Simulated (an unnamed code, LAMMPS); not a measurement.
# Structural relaxation of Ga2O3 with crystalline order left by the classical run (115 atoms), part 2 of 3

Aim: bring Ga2O3 with crystalline order left by the classical run (115 atoms) to a nearby minimum of the energy and see what moves.

unnamed code; Kohn-Sham DFT, revPBE, PAW (set soft_2), plane waves.

The cell: 46 Ga and 69 O. The quench rate of 10 K/ps is many orders above laboratory rates. The starting topology of bonds comes from the classical model. The Brillouin zone is sampled at Γ only, in a cell whose shortest periodic width is 11 Å.

So far. Step 3 (Single point at the start): Neighbours are counted within 2.50 Å (O-Ga).

## Step 4: Relaxation

The atoms are relaxed in the fixed cell, aiming at the force tolerance of the input.

input.yaml

```yaml
crystal:
  lattice:
    - [10.53993, 0.0, 0.0]
    - [0.0, 10.53993, 0.0]
    - [0.0, 0.0, 10.53993]
  atoms:
    [... the 115 atom lines of step 3 ...]
kpoints:
  mp_grid: { grid: [1, 1, 1] }
hamiltonian:
  xc: revpbe
scf:
  occupations: { method: fixed }
output:
  forces: true
relax:
  f_tol: 0.05
  max_steps: 200
```

Launch:

```bash
dft run input.yaml --threads 4 --pin off --max-ram 8192MiB --backend cpu --events-out ev --progress --plain --runs-dir out
```

Numbers of over 12 decimals in the logs are rounded to 6 here.

What it wrote:

```text
[...]
Crystal: 115 atoms, lattice volume = 1170.882 Å³
Basis set: ecut = 420 eV, 22983 PW (Γ), exchange–correlation on 144×144×144 points (8 copies of the dense FFT grid, shifted against one another)
Bands: 621, of which v1, the nominal top of the filled ones, is band 506 counted from 1 (505 counted from 0)
Symmetry: 1 space group operations
[...]
k-points: 1
[...]
SCF iter   1: F=—  HF=-213449.340608 eV  |F-HF|=—  |Δ(HF+E_count)|=         —  Δρ=5.14e-3  dr2=3.53e-1  ethr=1.77e-3  ⟨swp⟩=5.0  Hψ=1775  notcnv=0  defer=113
[...]
SCF iter   7: F=-213449.261095 eV  HF=-213449.261085 eV  |F-HF|=1.02e-5  |Δ(HF+E_count)|=   1.29e-5  Δρ=2.53e-5  dr2=9.17e-6  ethr=6.18e-9  ⟨swp⟩=3.0  Hψ=1632  notcnv=0
SCF 1 converged in 7 iterations: F = -213449.261095 eV  dr2 = 9.17e-6
[...]
relax step   1: F+E_penalty+E_count = -213449.26109513 eV  Δ(F+E_penalty+E_count) = +0.000e0 eV  max|allowed force component| = 2.663e0 eV/Å  Δτ_max = 0.0000 Å  (7 SCF iters, dr2 threshold 6.25e-5 eV, accepted)
[...]
relax step   2: F+E_penalty+E_count = -213452.89472245 eV  Δ(F+E_penalty+E_count) = -3.634e0 eV  max|allowed force component| = 1.452e0 eV/Å  Δτ_max = 0.1188 Å  (8 SCF iters, dr2 threshold 1.00e-4 eV, accepted)
[...]
relax step   3: F+E_penalty+E_count = -213455.34789805 eV  Δ(F+E_penalty+E_count) = -2.453e0 eV  max|allowed force component| = 3.598e-1 eV/Å  Δτ_max = 0.2000 Å  (8 SCF iters, dr2 threshold 1.00e-4 eV, accepted)
relax step   4: F+E_penalty+E_count = -213455.78935701 eV  Δ(F+E_penalty+E_count) = -4.415e-1 eV  max|allowed force component| = 2.573e-1 eV/Å  Δτ_max = 0.2000 Å  (8 SCF iters, dr2 threshold 8.09e-6 eV, accepted)
relax step   5: F+E_penalty+E_count = -213455.99643766 eV  Δ(F+E_penalty+E_count) = -2.071e-1 eV  max|allowed force component| = 1.445e-1 eV/Å  Δτ_max = 0.2000 Å  (8 SCF iters, dr2 threshold 4.14e-6 eV, accepted)
relax step   6: F+E_penalty+E_count = -213456.07945824 eV  Δ(F+E_penalty+E_count) = -8.302e-2 eV  max|allowed force component| = 1.048e-1 eV/Å  Δτ_max = 0.2000 Å  (8 SCF iters, dr2 threshold 6.58e-6 eV, accepted)
relax step   7: F+E_penalty+E_count = -213456.12252370 eV  Δ(F+E_penalty+E_count) = -4.307e-2 eV  max|allowed force component| = 1.329e-1 eV/Å  Δτ_max = 0.2000 Å  (8 SCF iters, dr2 threshold 3.46e-6 eV, accepted)
relax step   8: F+E_penalty+E_count = -213456.16223674 eV  Δ(F+E_penalty+E_count) = -3.971e-2 eV  max|allowed force component| = 3.051e-1 eV/Å  Δτ_max = 0.1953 Å  (8 SCF iters, dr2 threshold 9.30e-6 eV, accepted)
relax step   9: F+E_penalty+E_count = -213456.27102933 eV  Δ(F+E_penalty+E_count) = -1.088e-1 eV  max|allowed force component| = 9.374e-2 eV/Å  Δτ_max = 0.2000 Å  (6 SCF iters, dr2 threshold 9.31e-5 eV, accepted)
relax step  10: F+E_penalty+E_count = -213456.28831080 eV  Δ(F+E_penalty+E_count) = -1.728e-2 eV  max|allowed force component| = 6.776e-2 eV/Å  Δτ_max = 0.1137 Å  (9 SCF iters, accepted)
[...]
relax step  11: F+E_penalty+E_count = -213456.29154587 eV  Δ(F+E_penalty+E_count) = -3.235e-3 eV  max|allowed force component| = 3.608e-2 eV/Å  Δτ_max = 0.0273 Å  (9 SCF iters, accepted)
SCF converged after 9 iterations
Free energy (F): -213456.291546 eV
[...]
Internal energy: -213456.291546 eV  (E = F + TS)
E sigma→0 (E₀):  -213456.291546 eV
Fermi energy:    9.126083 eV
[...]
--- Forces (eV/Å), atoms counted from 1 ---
  atom   1  Ga    -0.00926891     0.00374918     0.00167148
  atom   2  Ga    -0.00131608     0.00276516     0.02563246
  atom   3  Ga    -0.00904363    -0.01947895     0.00546685
  atom   4  Ga    -0.00275449    -0.00653607    -0.00249086
  atom   5  Ga    -0.01620223     0.01039720    -0.02327610
  atom   6  Ga    -0.01259968    -0.01240820     0.00026799
  atom   7  Ga    -0.00697431     0.00290856    -0.00269558
  atom   8  Ga     0.00225916     0.00362216     0.00376205
  atom   9  Ga    -0.00635411     0.02680574    -0.00079855
  atom  10  Ga     0.00128676     0.00675761     0.00136022
  atom  11  Ga    -0.00785172    -0.01294309     0.00988079
  atom  12  Ga     0.00960218     0.01060317    -0.00727337
  atom  13  Ga    -0.02321714    -0.00743931    -0.01338281
  atom  14  Ga     0.02637572    -0.00372111     0.01714521
[...]
atom 114  O      0.01360385     0.00101613     0.00309498
  atom 115  O      0.00612032     0.00145973     0.00554157
  max |Σ_I F_I| component: 3.70e-5 eV/Å
--- Relaxed structure (11 steps of the walk, 11 accepted, 0 SCFs on fresh bases) ---
  F+E_penalty+E_count = -213456.29154587 eV   max|allowed force component| = 3.608e-2 eV/Å
  atoms:
    - { symbol: Ga, position: [0.601010, 0.095344, 0.097052] }
    - { symbol: Ga, position: [0.307614, 0.524751, 0.980911] }
    - { symbol: Ga, position: [0.017586, 0.044454, 0.504621] }
    - { symbol: Ga, position: [0.740314, 0.071517, 0.557697] }
[...]
- { symbol: O, position: [0.349864, 0.295185, 0.238130] }
```

Wall time 3.8 min (4 threads of Intel Xeon Platinum 8488C (Sapphire Rapids), shared host); peak memory 2.1 GiB; 12 min of CPU time.

Step by step:

| step | energy less that of the first step (eV) | largest force component (eV/Å) |
| --- | --- | --- |
| 1 | 0.0000 | 2.6627 |
| 2 | -3.6336 | 1.4519 |
| 3 | -6.0868 | 0.3598 |
| 4 | -6.5283 | 0.2573 |
| 5 | -6.7353 | 0.1445 |
| 6 | -6.8184 | 0.1048 |
| 7 | -6.8614 | 0.1329 |
| 8 | -6.9011 | 0.3051 |
| 9 | -7.0099 | 0.0937 |
| 10 | -7.0272 | 0.0678 |
| 11 | -7.0305 | 0.0361 |

The atoms that moved most (Å):

| atom | dx | dy | dz | length |
| --- | --- | --- | --- | --- |
| Ga25 | 0.111 | -0.682 | 0.274 | 0.744 |
| Ga14 | 0.219 | -0.235 | -0.439 | 0.543 |
| O56 | -0.420 | 0.026 | -0.294 | 0.514 |
| O72 | 0.189 | -0.158 | 0.426 | 0.492 |
| Ga37 | -0.390 | -0.023 | -0.278 | 0.480 |
| Ga19 | 0.108 | 0.407 | -0.223 | 0.476 |
| O99 | 0.379 | -0.266 | 0.035 | 0.464 |
| Ga36 | -0.022 | 0.038 | -0.429 | 0.431 |

The relaxation changed the energy by -61.1 meV/atom, and atoms moved by 0.25 Å r.m.s., 0.74 Å at most.

## Step 5: Distances and neighbours after relaxation

Bonds before and after, by the cutoffs listed below:

| pair | bonds before | bonds after | mean before (Å) | mean after (Å) | spread before (Å) | spread after (Å) |
| --- | --- | --- | --- | --- | --- | --- |
| O-Ga | 258 | 245 | 2.007 | 1.966 | 0.143 | 0.114 |

Density 6.11 g/cm³, 10.18 Å³ an atom.

Pair distribution functions g(r), in bins of 0.1 Å:

| r (Å) | total | O-O | O-Ga | Ga-Ga |
| --- | --- | --- | --- | --- |
| 1.65 | 0.00 | 0.00 | 0.00 | 0.00 |
| 1.75 | 0.13 | 0.00 | 0.28 | 0.00 |
| 1.85 | 2.77 | 0.00 | 5.77 | 0.00 |
| 1.95 | 4.05 | 0.00 | 8.44 | 0.00 |
| 2.05 | 1.22 | 0.00 | 2.53 | 0.00 |
| 2.15 | 0.58 | 0.00 | 1.21 | 0.00 |
| 2.25 | 0.11 | 0.00 | 0.24 | 0.00 |
| 2.35 | 0.05 | 0.00 | 0.11 | 0.00 |
| 2.45 | 0.33 | 0.64 | 0.20 | 0.00 |
| 2.55 | 0.49 | 1.31 | 0.05 | 0.00 |
| 2.65 | 1.10 | 2.79 | 0.17 | 0.13 |
| 2.75 | 1.81 | 3.99 | 0.31 | 1.39 |
| 2.85 | 1.68 | 3.13 | 0.33 | 2.49 |
| 2.95 | 1.31 | 2.34 | 0.17 | 2.43 |
| 3.05 | 1.24 | 1.94 | 0.41 | 2.18 |
| 3.15 | 1.05 | 1.54 | 0.47 | 1.68 |
| 3.25 | 1.03 | 0.63 | 0.78 | 2.66 |
| 3.35 | 0.87 | 0.53 | 0.86 | 1.64 |
| 3.45 | 1.09 | 0.23 | 1.41 | 2.07 |
| 3.55 | 1.10 | 0.44 | 1.33 | 1.89 |
| 3.65 | 0.98 | 0.47 | 1.38 | 0.93 |
| 3.75 | 0.90 | 0.47 | 1.21 | 0.94 |
| 3.85 | 0.99 | 0.97 | 1.09 | 0.71 |
| 3.95 | 0.76 | 0.68 | 0.89 | 0.56 |
| 4.05 | 0.64 | 0.48 | 0.77 | 0.59 |
| 4.15 | 0.60 | 0.32 | 0.87 | 0.46 |
| 4.25 | 0.85 | 0.52 | 1.27 | 0.34 |
| 4.35 | 1.09 | 0.58 | 1.74 | 0.32 |
| 4.45 | 1.27 | 0.77 | 1.91 | 0.44 |
| 4.55 | 1.12 | 0.81 | 1.50 | 0.64 |
| 4.65 | 1.18 | 1.34 | 1.24 | 0.65 |
| 4.75 | 1.07 | 1.21 | 1.08 | 0.74 |
| 4.85 | 1.11 | 1.63 | 0.81 | 0.86 |
| 4.95 | 1.09 | 1.57 | 0.85 | 0.72 |
| 5.05 | 1.04 | 1.56 | 0.63 | 1.07 |
| 5.15 | 1.05 | 1.45 | 0.69 | 1.23 |
| 5.25 | 1.01 | 1.01 | 0.81 | 1.63 |

Bonds by pair of elements; cutoffs follow the first minimum of g(r), held within bounds set by covalent radii, and pairs that aren't listed don't count as bonded:

| pair A-B | cutoff (Å) | bonds | mean length (Å) | spread (Å) | shortest (Å) | B about A | A about B |
| --- | --- | --- | --- | --- | --- | --- | --- |
| O-Ga | 2.5 | 245 | 1.97 | 0.114 | 1.77 | 3.55 | 5.33 |

How many atoms have how many bonded neighbours:

| element | mean | 2 | 3 | 4 | 5 | 6 |
| --- | --- | --- | --- | --- | --- | --- |
| Ga | 5.33 | 0 | 0 | 9 | 13 | 24 |
| O | 3.55 | 2 | 27 | 40 | 0 | 0 |

Bond angles (no mean is given where the spread exceeds 20°):

| angle | count | mean (°) | spread (°) |
| --- | --- | --- | --- |
| O-Ga-O | 544 | - | - |
| Ga-O-Ga | 323 | 110 | 18.5 |

Oxygen atoms by the number of network formers (Si, P, Ge, B, Al, As, Ga) bound to them:

| network formers bound to O | O atoms | per cent |
| --- | --- | --- |
| 0 | 0 | 0 |
| 1 | 0 | 0 |
| 2 | 2 | 2.9 |
| 3 | 27 | 39.1 |
| 4 | 40 | 58 |

Network units: each former by its oxygen neighbours and how many of them bridge to another former:

| former | O neighbours | bridging O | atoms |
| --- | --- | --- | --- |
| Ga | 4 | 4 | 9 |
| Ga | 5 | 5 | 13 |
| Ga | 6 | 6 | 24 |

Bond length by coordination (bonds to H left out):

| element | coordination | atoms | mean bond length (Å) |
| --- | --- | --- | --- |
| Ga | 4 | 9 | 1.87 |
| Ga | 5 | 13 | 1.94 |
| Ga | 6 | 24 | 2.00 |
| O | 2 | 2 | 1.79 |
| O | 3 | 27 | 1.9 |
| O | 4 | 40 | 2.00 |

Rings of the network by King's shortest-path rule, up to 12 atoms, one path for each pair of neighbours; H, halogens, alkali and alkaline-earth atoms are left out, and the last column divides by all other atoms, bonded or not:

| ring size (atoms) | rings | per network atom |
| --- | --- | --- |
| 4 | 81 | 0.704 |
| 6 | 187 | 1.63 |
| 8 | 96 | 0.835 |
| 10 | 4 | 0.035 |

First main peaks of g(r), for some of the pairs, lie near 2.8 Å (O-O) and 1.9 Å (O-Ga). With the cutoffs above, 52 % of Ga atoms have 6 and 58 % of O atoms have 4 bonded neighbours. 3 % of the oxygens bridge two formers (Ga) and 0 % are non-bridging; 39 % join three; 58 % join four. The commonest Ga unit has 6 oxygens, 6 of them shared with other formers (24 of 46 atoms). Bonds at O atoms with 3 neighbours average 1.90 Å, against 2.00 Å at those with 4. Rings of 6 atoms are the most common (51 % of those counted); sizes run from 4 to 10.

[end of part 2 of 3]

[Logs are printed without paths, hosts, clocks, repeated set-up lines and the standing remarks that a program may print on its own settings, such as how far it seeks lower states.]

[Hosts, paths, dates, database ids (printed as entryN), source tags and the programs' standing remarks are cut or masked in the printed files.]
